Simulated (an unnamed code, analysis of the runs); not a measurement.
# From contact to tunnelling in a linear Al chain, part 4 of 4

Aim: how does the conductance of a linear Al chain fall as one bond is opened?

unnamed code; DFT PBE, plane waves, PAW; relaxation of a chain's period (the session's first sound run).

So far, conductance of the junction (G₀): step 4 (transmission between the leads, stretch of the bond -0.2 Å) 1.97; step 7 (stretch of the bond 0.7 Å) 1.57; step 8 (stretch of the bond 1.2 Å) 0.693; step 9 (stretch of the bond 1.8 Å) 0.0955; step 11 (stretch of the bond 2.5 Å) 0.0122.

## Step 12: The open system, stretch of the bond 3.3 Å

Level of this step: DFT PBE, plane waves, PAW; transmission of a junction in a chain (unnamed code).

The bond is now opened by 3.3 Å, the other bonds kept.

The cell differs from the one that the last finished run ended in (c 33.898 → 34.698 Å).

input.yaml

```yaml
crystal:
  lattice:
    - [7.5, 0.0, 0.0]
    - [0.0, 7.5, 0.0]
    - [0.0, 0.0, 34.6975070541]
  atoms:
    - { symbol: Al, position: [0.5, 0.5, 0.0] }
    - { symbol: Al, position: [0.5, 0.5, 0.0696071] }
    - { symbol: Al, position: [0.5, 0.5, 0.1392142] }
    - { symbol: Al, position: [0.5, 0.5, 0.208821301] }
    - { symbol: Al, position: [0.5, 0.5, 0.278428401] }
    - { symbol: Al, position: [0.5, 0.5, 0.348035501] }
    - { symbol: Al, position: [0.5, 0.5, 0.512750299] }
    - { symbol: Al, position: [0.5, 0.5, 0.582357399] }
    - { symbol: Al, position: [0.5, 0.5, 0.651964499] }
    - { symbol: Al, position: [0.5, 0.5, 0.721571599] }
    - { symbol: Al, position: [0.5, 0.5, 0.791178699] }
    - { symbol: Al, position: [0.5, 0.5, 0.8607858] }
    - { symbol: Al, position: [0.5, 0.5, 0.9303929] }
kpoints:
  mp_grid: { grid: [1, 1, 4] }
scf:
  occupations: { method: fermi_dirac, width: 0.05 }
hamiltonian:
  xc: pbe
output:
  transmission:
    e_range: [-2, 2]
    de: 0.035
    kmesh: [1, 1]
    reduced_basis: true
    leads: [[12, 0]]
  dos: { projected: true, e_range: [-4, 3] }
  write_potential: true
  write_density: true
  volumetric_format: npy
```

On the command line:

```sh
$ dft run input.yaml --threads 4 --pin off --max-ram 8192MiB --backend cpu --events-out ev --progress --plain --runs-dir out
```

Numbers of over 12 decimals in the logs are rounded to 6 here.

What it wrote:

```text
[...]
Crystal: 13 atoms, lattice volume = 1951.735 Å³
Basis set: ecut = 420 eV, 38243 PW (Γ)
Bands: 33, of which v1, the nominal top of the filled ones, is band 20 counted from 1 (19 counted from 0)
Symmetry: 16 space group operations
[...]
k-points: 3 of 4
[...]
basis      : 497 plane waves across, 43 finite elements along
  points     : 1, standing for a mesh of 1 x 1
[...]
filled         : 27.5 meV under the level at which it is neutral
    channels       : 2.000000e0 a spin
[...]
junction   : crystal 0 to crystal 0, -1.91 to 30.38 Å
    transmission   : 1.541890e-3 a spin
[...]
conductance    : 2.0114e11 S/m² at 300 K (2.0035e11 on every other energy)
[...]
resistance     : 4.9680e0 Ω µm² beyond half of each lead's own
[key lines of the parts left out:]
SCF converged after 10 iterations
Free energy (F): -6960.761016 eV
Fermi energy:    -2.646554 eV
```

Elapsed: 23 s, on 4 threads of Arm Neoverse V1, shared host; peak memory 1.8 GiB.

The transmission, one spin by energy, zero at the Fermi level:

energy (eV), transmission, one spin and a bar:
```
    -2.00     0.0013 #
    -1.90     0.0014 #
    -1.79     0.0014 #
    -1.69     0.0014 #
    -1.58     0.0013 #
    -1.48     0.0011 #
    -1.37     0.0007 #
    -1.23     0.0000 
    -1.12     0.0000 
    -1.02     0.0000 
    -0.92     0.0000 
    -0.81     0.0000 
    -0.70     0.0000 
    -0.60     0.0000 
    -0.49     0.0000 
    -0.39     0.0000 
    -0.28     0.0000 
    -0.18     0.0002 
    -0.07     0.0010 #
    -0.01     0.0015 #
     0.07     0.0016 #
     0.17     0.0013 #
     0.28     0.0012 #
     0.38     0.0012 #
     0.48     0.0012 #
     0.59     0.0014 #
     0.69     0.0016 #
     0.80     0.0018 #
     0.91     0.0037 ###
     1.01     0.0060 ####
     1.11     0.0084 ######
     1.22     0.0108 ########
     1.36     0.0144 ##########
     1.47     0.0174 #############
     1.57     0.0209 ###############
     1.68     0.0248 ##################
     1.78     0.0294 #####################
     1.89     0.0348 #########################
     1.99     0.0412 ##############################
```

The conductance is 0.00146 G₀, with 2 channels a spin open in the lead. The conductance is 0.12 times that of the last run that gave one. The lead's Hamiltonian steps by 19.1 meV, which the program lets pass, though it counts in the error estimate. The largest term of the program's error estimate is 11 %.

## Step 13: The open system, stretch of the bond 4.2 Å

The bond is now opened by 4.2 Å, the other bonds kept.

The cell differs from the one that the last finished run ended in (c 34.698 → 35.598 Å).

input.yaml, the sections that differ from step 12:

```yaml
crystal:
  lattice:
    - [7.5, 0.0, 0.0]
    - [0.0, 7.5, 0.0]
    - [0.0, 0.0, 35.5975070541]
  atoms:
    - { symbol: Al, position: [0.5, 0.5, 0.0] }
    - { symbol: Al, position: [0.5, 0.5, 0.067847247] }
    - { symbol: Al, position: [0.5, 0.5, 0.135694494] }
    - { symbol: Al, position: [0.5, 0.5, 0.203541741] }
    - { symbol: Al, position: [0.5, 0.5, 0.271388988] }
    - { symbol: Al, position: [0.5, 0.5, 0.339236235] }
    - { symbol: Al, position: [0.5, 0.5, 0.525069272] }
    - { symbol: Al, position: [0.5, 0.5, 0.592916519] }
    - { symbol: Al, position: [0.5, 0.5, 0.660763765] }
    - { symbol: Al, position: [0.5, 0.5, 0.728611012] }
    - { symbol: Al, position: [0.5, 0.5, 0.796458259] }
    - { symbol: Al, position: [0.5, 0.5, 0.864305506] }
    - { symbol: Al, position: [0.5, 0.5, 0.932152753] }
# kpoints, scf, hamiltonian, output: as in step 12
```

What it wrote:

```text
[...]
Crystal: 13 atoms, lattice volume = 2002.360 Å³
Basis set: ecut = 420 eV, 39175 PW (Γ)
Bands: 33, of which v1, the nominal top of the filled ones, is band 20 counted from 1 (19 counted from 0)
Symmetry: 16 space group operations
[...]
k-points: 3 of 4
[...]
basis      : 497 plane waves across, 44 finite elements along
  points     : 1, standing for a mesh of 1 x 1
[...]
filled         : 27.4 meV under the level at which it is neutral
    channels       : 2.000000e0 a spin
[...]
junction   : crystal 0 to crystal 0, -1.91 to 31.28 Å
    transmission   : 1.466232e-4 a spin
[...]
conductance    : 1.9169e10 S/m² at 300 K (1.9098e10 on every other energy)
[...]
resistance     : 5.2164e1 Ω µm² beyond half of each lead's own
[key lines of the parts left out:]
SCF converged after 12 iterations
Free energy (F): -6960.758564 eV
Fermi energy:    -2.692946 eV
```

The job ended after 25 s (4 threads; peak memory 1.8 GiB; 90 s of CPU time).

The transmission, one spin by energy, zero at the Fermi level:

```
energy (eV)  transmission, one spin
     -2.000                  1.3e-4
     -1.790                  1.5e-4
     -1.615                  1.4e-4
     -1.405                  9.9e-5
     -1.195                       0
     -0.985                       0
     -0.810                       0
     -0.600                       0
     -0.390                       0
     -0.215                  1.2e-5
     -0.005                  1.5e-4
      0.205                  1.2e-4
      0.415                  1.2e-4
      0.590                  1.5e-4
      0.800                  2.1e-4
      1.010                 0.00104
      1.185                 0.00192
      1.395                 0.00324
      1.605                 0.00510
      1.815                 0.00786
```

The conductance is 1.4e-4 G₀, with 2 channels a spin open in the lead. The conductance is 0.095 times that of the last run that gave one. The lead's Hamiltonian steps by 19.1 meV, which the program lets pass, though it counts in the error estimate. The largest term of the program's error estimate is 12 %.

## Step 14: The series together

Times are for 4 threads of Arm Neoverse V1, shared host. The runs compared:

```csv
no.,stretch of the bond (Å),conductance at 300 K (G₀),time,memory (GiB)
1,-0.2,1.971,20 s,1.6
2,0.3,1.927,20 s,1.6
3,0.7,1.573,22 s,1.6
4,1.2,0.6926,24 s,1.7
5,1.8,0.09545,24 s,1.7
6,2.5,0.01216,23 s,1.7
7,3.3,0.001460,23 s,1.8
8,4.2,1.39e-4,25 s,1.8
```

The runs together. Table of transmission by energy, zero at the Fermi level:

```csv
energy (eV),-0.2,0.3,1.2,1.8,3.3,4.2
-2.000,0.999,0.985,0.371,0.0679,0.00133,1.3e-4
-1.790,1.000,0.993,0.378,0.0673,0.00140,1.5e-4
-1.615,0.999,0.998,0.372,0.0609,0.00132,1.4e-4
-1.405,0.976,0.994,0.303,0.0395,8.7e-4,9.9e-5
-1.195,0,0,0,0,0,0
-0.985,0,0,0,0,0,0
-0.810,0,0,0,0,0,0
-0.600,0,0,0,0,0,0
-0.390,0,0,0,0,0,0
-0.215,1.94,1.85,0.195,0.0104,1.3e-4,1.2e-5
-0.005,1.97,1.93,0.720,0.101,0.00154,1.5e-4
0.205,1.95,1.88,0.496,0.0723,0.00124,1.2e-4
0.415,1.93,1.83,0.411,0.0626,0.00117,1.2e-4
0.590,1.92,1.82,0.412,0.0690,0.00141,1.5e-4
0.800,2.15,1.97,0.438,0.0818,0.00185,2.1e-4
1.010,2.68,2.47,0.600,0.143,0.00603,0.00104
1.185,2.77,2.59,0.710,0.191,0.00997,0.00192
1.395,2.82,2.66,0.825,0.247,0.0154,0.00324
1.605,2.85,2.71,0.928,0.305,0.0221,0.00510
1.815,2.87,2.74,1.02,0.364,0.0311,0.00786
```

## Step 15: Fit

This step: exponential fit of the tunnelling conductance (analysis of the runs above).

A straight line through the logarithm tests for exponential decay.

Conductance of the junction against stretch of one bond:

```
stretch of one bond (Å)  conductance of the junction (G₀)
                  1.800                            0.0955
                  2.500                            0.0122
                  3.300                           0.00146
                  4.200                            1.4e-4
```

Least-squares line through the logarithm of the conductance of the junction (ln values against stretch of one bond). The fit:

```
slope  intercept  r.m.s. residual  points
-2.71      2.453          0.06597       4
```

By hand, from the two widest gaps: β = ln(0.00146 / 1.4e-4) / 0.9 Å = 2.61 per Å. With G ∝ exp(−2κd), κ = 1.306 Å⁻¹, and a flat barrier of ħ²κ²/2m = 3.81 eV·Å² × κ² = 6.50 eV would give it.

## Step 16: A varied input: output.transmission.temperature = 200.0

This step: DFT PBE, plane waves, PAW; transmission of a junction in a chain; changed: output.transmission.temperature = 200.0 (unnamed code).

The atoms of the transmission run (1.2 Å) are kept and the input is varied, to see whether the result depends on it.

input.yaml

```yaml
crystal:
  lattice:
    - [7.5, 0.0, 0.0]
    - [0.0, 7.5, 0.0]
    - [0.0, 0.0, 32.5975070541]
  atoms:
    - { symbol: Al, position: [0.5, 0.5, 0.0] }
    - { symbol: Al, position: [0.5, 0.5, 0.074091336] }
    - { symbol: Al, position: [0.5, 0.5, 0.148182672] }
    - { symbol: Al, position: [0.5, 0.5, 0.222274008] }
    - { symbol: Al, position: [0.5, 0.5, 0.296365344] }
    - { symbol: Al, position: [0.5, 0.5, 0.37045668] }
    - { symbol: Al, position: [0.5, 0.5, 0.481360647] }
    - { symbol: Al, position: [0.5, 0.5, 0.555451984] }
    - { symbol: Al, position: [0.5, 0.5, 0.62954332] }
    - { symbol: Al, position: [0.5, 0.5, 0.703634656] }
    - { symbol: Al, position: [0.5, 0.5, 0.777725992] }
    - { symbol: Al, position: [0.5, 0.5, 0.851817328] }
    - { symbol: Al, position: [0.5, 0.5, 0.925908664] }
kpoints:
  mp_grid: { grid: [1, 1, 4] }
scf:
  occupations: { method: fermi_dirac, width: 0.05 }
hamiltonian:
  xc: pbe
output:
  transmission:
    e_range: [-2, 2]
    de: 0.035
    kmesh: [1, 1]
    reduced_basis: true
    leads: [[12, 0]]
    temperature: 200.0
  dos: { projected: true, e_range: [-4, 3] }
  write_potential: true
  write_density: true
  volumetric_format: npy
```

What it wrote:

```text
[...]
Crystal: 13 atoms, lattice volume = 1833.610 Å³
Basis set: ecut = 420 eV, 35837 PW (Γ)
Bands: 33, of which v1, the nominal top of the filled ones, is band 20 counted from 1 (19 counted from 0)
Symmetry: 16 space group operations
[...]
k-points: 3 of 4
[...]
SCF iter   1: F=—  HF=-6961.065788 eV  |F-HF|=—  |Δ(HF+E_count)|=         —  Δρ=3.42e-3  dr2=6.01e0  ethr=1.77e-3  ⟨swp⟩=11.0  Hψ=571  notcnv=0
[...]
SCF iter  11: F=-6960.916138 eV  HF=-6960.916138 eV  |F-HF|=5.28e-8  |Δ(HF+E_count)|=   5.39e-8  Δρ=1.13e-6  dr2=9.45e-8  ethr=2.56e-10  ⟨swp⟩=5.3  Hψ=400  notcnv=0
SCF 1 converged in 11 iterations: F = -6960.916138 eV  dr2 = 9.45e-8
[...]
transmission: 41 of 246 steps passed
transmission: 82 of 246 steps passed
[...]
transmission: 246 of 246 steps passed
[...]
SCF converged after 11 iterations
Free energy (F): -6960.916138 eV
[...]
Internal energy: -6960.676762 eV  (E = F + TS)
E sigma→0 (E₀):  -6960.796450 eV
Entropy (-TS):   -0.239376 eV (-18.414 meV/atom)
Fermi energy:    -2.519053 eV
[...]
--- Band table (eV) ---
  k-point 0: bands = [... 16 lower, -2.7474, -2.6406, -2.6406, -2.4563, -2.3910, -2.3910, -2.2086, -2.2086, ... 9 higher]
  k-point 1: bands = [... 16 lower, -2.7601, -2.6148, -2.6148, -2.5105, -2.4325, -2.4325, -2.1604, -2.1604, ... 9 higher]
  k-point 2: bands = [... 16 lower, -2.7707, -2.5835, -2.5835, -2.5639, -2.4746, -2.4746, -2.1117, -2.1117, ... 9 higher]
--- Transmission ---
  basis      : 497 plane waves across, 41 finite elements along
  points     : 1, standing for a mesh of 1 x 1
[...]
channels       : 2.000000e0 a spin
    conductance    : none, the energies end too early or step too widely for 200 K: set another output.transmission.e_range or a lower de, or, where they end at an eighth of basis.ecutwfc, a higher one
  junction   : crystal 0 to crystal 0, -1.91 to 28.28 Å
    transmission   : 7.201185e-1 a spin
[...]
```

Wall time 38 s (4 threads); peak memory 1.7 GiB; 2.3 min of CPU time.

This step gave:

```yaml
energy_at_zero_smearing: -6960.7965 eV
transmission_at_the_energy_nearest_the_fermi_level_one_spin: 0.7201
step_of_the_lead_s_hamiltonian: 14.5 meV
```

The transmission, one spin by energy, zero at the Fermi level:

energy (eV), transmission, one spin and a bar:
```
    -2.00       0.37 ##########
    -1.90       0.38 ##########
    -1.79       0.38 ##########
    -1.69       0.38 ##########
    -1.58       0.37 ##########
    -1.48       0.34 #########
    -1.37       0.27 #######
    -1.23       0.00 
    -1.12       0.00 
    -1.02       0.00 
    -0.92       0.00 
    -0.81       0.00 
    -0.70       0.00 
    -0.60       0.00 
    -0.49       0.00 
    -0.39       0.00 
    -0.28       0.08 ##
    -0.18       0.30 ########
    -0.07       0.66 ##################
    -0.01       0.72 ####################
     0.07       0.66 ##################
     0.17       0.53 ##############
     0.28       0.45 ############
     0.38       0.42 ###########
     0.48       0.41 ###########
     0.59       0.41 ###########
     0.69       0.42 ############
     0.80       0.44 ############
     0.91       0.52 ##############
     1.01       0.60 ################
     1.11       0.67 ##################
     1.22       0.73 ####################
     1.36       0.81 ######################
     1.47       0.86 #######################
     1.57       0.91 #########################
     1.68       0.96 ##########################
     1.78       1.01 ############################
     1.89       1.05 #############################
     1.99       1.10 ##############################
```

It took 38 s against 24 s for the run it varies; the program gives no conductance for this window, step and temperature, so that result is lost.

The transmission at the energy nearest the Fermi level, one spin, channels at the energy nearest the Fermi level, one spin and step of the lead's Hamiltonian stay within 0.2 % plus 0.001 of the run it varies.

## Step 17: The same system on other settings

This step: DFT PBE, plane waves, PAW; transmission of a junction in a chain; changed: output.transmission.e_range = [-3, 3], output.transmission.de = 0.02, output.transmission.reduced_basis = false (unnamed code).

The atoms of the transmission run (1.2 Å) are kept and the input is varied, to see whether the result depends on it.

Edit input.yaml of step 16 so:

```diff
@@ -27,8 +27,7 @@
   transmission:
-    e_range: [-2, 2]
-    de: 0.035
+    e_range: [-3, 3]
+    de: 0.02
     kmesh: [1, 1]
-    reduced_basis: true
+    reduced_basis: false
     leads: [[12, 0]]
-    temperature: 200.0
   dos: { projected: true, e_range: [-4, 3] }
```

What it wrote:

```text
[...]
Crystal: 13 atoms, lattice volume = 1833.610 Å³
Basis set: ecut = 420 eV, 35837 PW (Γ)
Bands: 33, of which v1, the nominal top of the filled ones, is band 20 counted from 1 (19 counted from 0)
Symmetry: 16 space group operations
[...]
k-points: 3 of 4
[...]
SCF iter   1: F=—  HF=-6961.065788 eV  |F-HF|=—  |Δ(HF+E_count)|=         —  Δρ=3.42e-3  dr2=6.01e0  ethr=1.77e-3  ⟨swp⟩=11.0  Hψ=571  notcnv=0
[...]
SCF iter  11: F=-6960.916138 eV  HF=-6960.916138 eV  |F-HF|=5.28e-8  |Δ(HF+E_count)|=   5.39e-8  Δρ=1.13e-6  dr2=9.45e-8  ethr=2.56e-10  ⟨swp⟩=5.3  Hψ=400  notcnv=0
SCF 1 converged in 11 iterations: F = -6960.916138 eV  dr2 = 9.45e-8
[...]
transmission: 11 of 41 steps passed
transmission: 19 of 41 steps passed
[...]
transmission: 41 of 41 steps passed
[...]
SCF converged after 11 iterations
Free energy (F): -6960.916138 eV
[...]
Internal energy: -6960.676762 eV  (E = F + TS)
E sigma→0 (E₀):  -6960.796450 eV
Entropy (-TS):   -0.239376 eV (-18.414 meV/atom)
Fermi energy:    -2.519053 eV
[...]
--- Band table (eV) ---
  k-point 0: bands = [... 16 lower, -2.7474, -2.6406, -2.6406, -2.4563, -2.3910, -2.3910, -2.2086, -2.2086, ... 9 higher]
  k-point 1: bands = [... 16 lower, -2.7601, -2.6148, -2.6148, -2.5105, -2.4325, -2.4325, -2.1604, -2.1604, ... 9 higher]
  k-point 2: bands = [... 16 lower, -2.7707, -2.5835, -2.5835, -2.5639, -2.4746, -2.4746, -2.1117, -2.1117, ... 9 higher]
--- Transmission ---
  basis      : 497 plane waves across, 41 finite elements along
  points     : 1, standing for a mesh of 1 x 1
[...]
filled         : 16.3 meV under the level at which it is neutral
    channels       : 2.000000e0 a spin
[...]
junction   : crystal 0 to crystal 0, -1.91 to 28.28 Å
    transmission   : 7.183681e-1 a spin
    conductance    : 9.5397e13 S/m² at 300 K (9.5399e13 on every other energy)
[...]
resistance     : 6.8526e-3 Ω µm² beyond half of each lead's own
```

Run time: 12 min. Hardware: 4 threads; peak memory 5.3 GiB; 46 min of CPU time.

Numbers from this step:

- transmission at the energy nearest the Fermi level, one spin: 0.7184
- conductance of the junction: 0.6926 G₀

The transmission, one spin by energy, zero at the Fermi level:

energy (eV), transmission, one spin and a bar:
```
   -3.000       0.25 ###
   -2.800       0.28 ####
   -2.600       0.31 ####
   -2.400       0.34 ####
   -2.200       0.36 #####
   -2.000       0.37 #####
   -1.800       0.38 #####
   -1.600       0.37 #####
   -1.400       0.30 ####
   -1.200       0.00 
   -1.000       0.00 
   -0.800       0.00 
   -0.600       0.00 
   -0.400       0.00 
   -0.200       0.23 ###
    0.000       0.72 #########
    0.200       0.50 ######
    0.400       0.41 #####
    0.600       0.41 #####
    0.800       0.44 ######
    1.000       0.59 ########
    1.200       0.72 #########
    1.400       0.83 ###########
    1.600       0.93 ############
    1.800       1.02 #############
    2.000       1.10 ##############
    2.200       1.19 ###############
    2.400       1.28 ################
    2.600       1.38 ##################
    2.800       2.23 #############################
    3.000       2.33 ##############################
```

It took 12 min against 24 s for the run it varies, and the conductance is 0.693 G₀ against 0.693 G₀.

The transmission at the energy nearest the Fermi level, one spin, channels at the energy nearest the Fermi level, one spin, step of the lead's Hamiltonian and conductance of the lead as this run defines it stay within 0.2 % plus 0.001 of the run it varies.

## Step 18: Summary of results

```json
{
 "conductance, bond stretched by -0.2 Å": "1.97 G₀",
 "conductance, bond stretched by 0.3 Å": "1.93 G₀",
 "conductance, bond stretched by 0.7 Å": "1.57 G₀",
 "conductance, bond stretched by 1.2 Å": "0.693 G₀",
 "conductance, bond stretched by 1.8 Å": "0.0955 G₀",
 "conductance, bond stretched by 2.5 Å": "0.0122 G₀",
 "conductance, bond stretched by 3.3 Å": "0.00146 G₀",
 "conductance, bond stretched by 4.2 Å": "1.4e-4 G₀",
 "mean slope of −ln G over the 4 widest gaps": "2.71 per Å, one decade in 0.85 Å"
}
```

In words: The conductance falls from 1.97 G₀ to 1.4e-4 G₀ as the bond goes from -0.2 to 4.2 Å of stretch. If the last points tunnel through a flat barrier, the slope of 2.71 per Å, fitted over the 4 widest gaps, answers to an apparent barrier of 7.0 eV; this is no work function, since the chain's confinement and orbital character enter. The other bonds were kept at the relaxed length, so the jump to contact of a real chain is absent. Transport is coherent and elastic here: the atoms are frozen, so scattering by vibrations plays no part. One term of the program's error estimate for a conductance, of a junction or of the perfect wire, reaches 12 % in this session. A cell with an odd number of electrons ran without spin; a level of the scatterer near the Fermi level could split if spin were allowed. The lead's cell of one atom keeps the chain straight and evenly spaced; a zigzag or dimerised form may lie lower.

[Logs are printed without paths, hosts, clocks, repeated set-up lines and the standing remarks that a program may print on its own settings, such as how far it seeks lower states.]

[Hosts, paths, dates, database ids (printed as entryN), source tags and the programs' standing remarks are cut or masked in the printed files.]
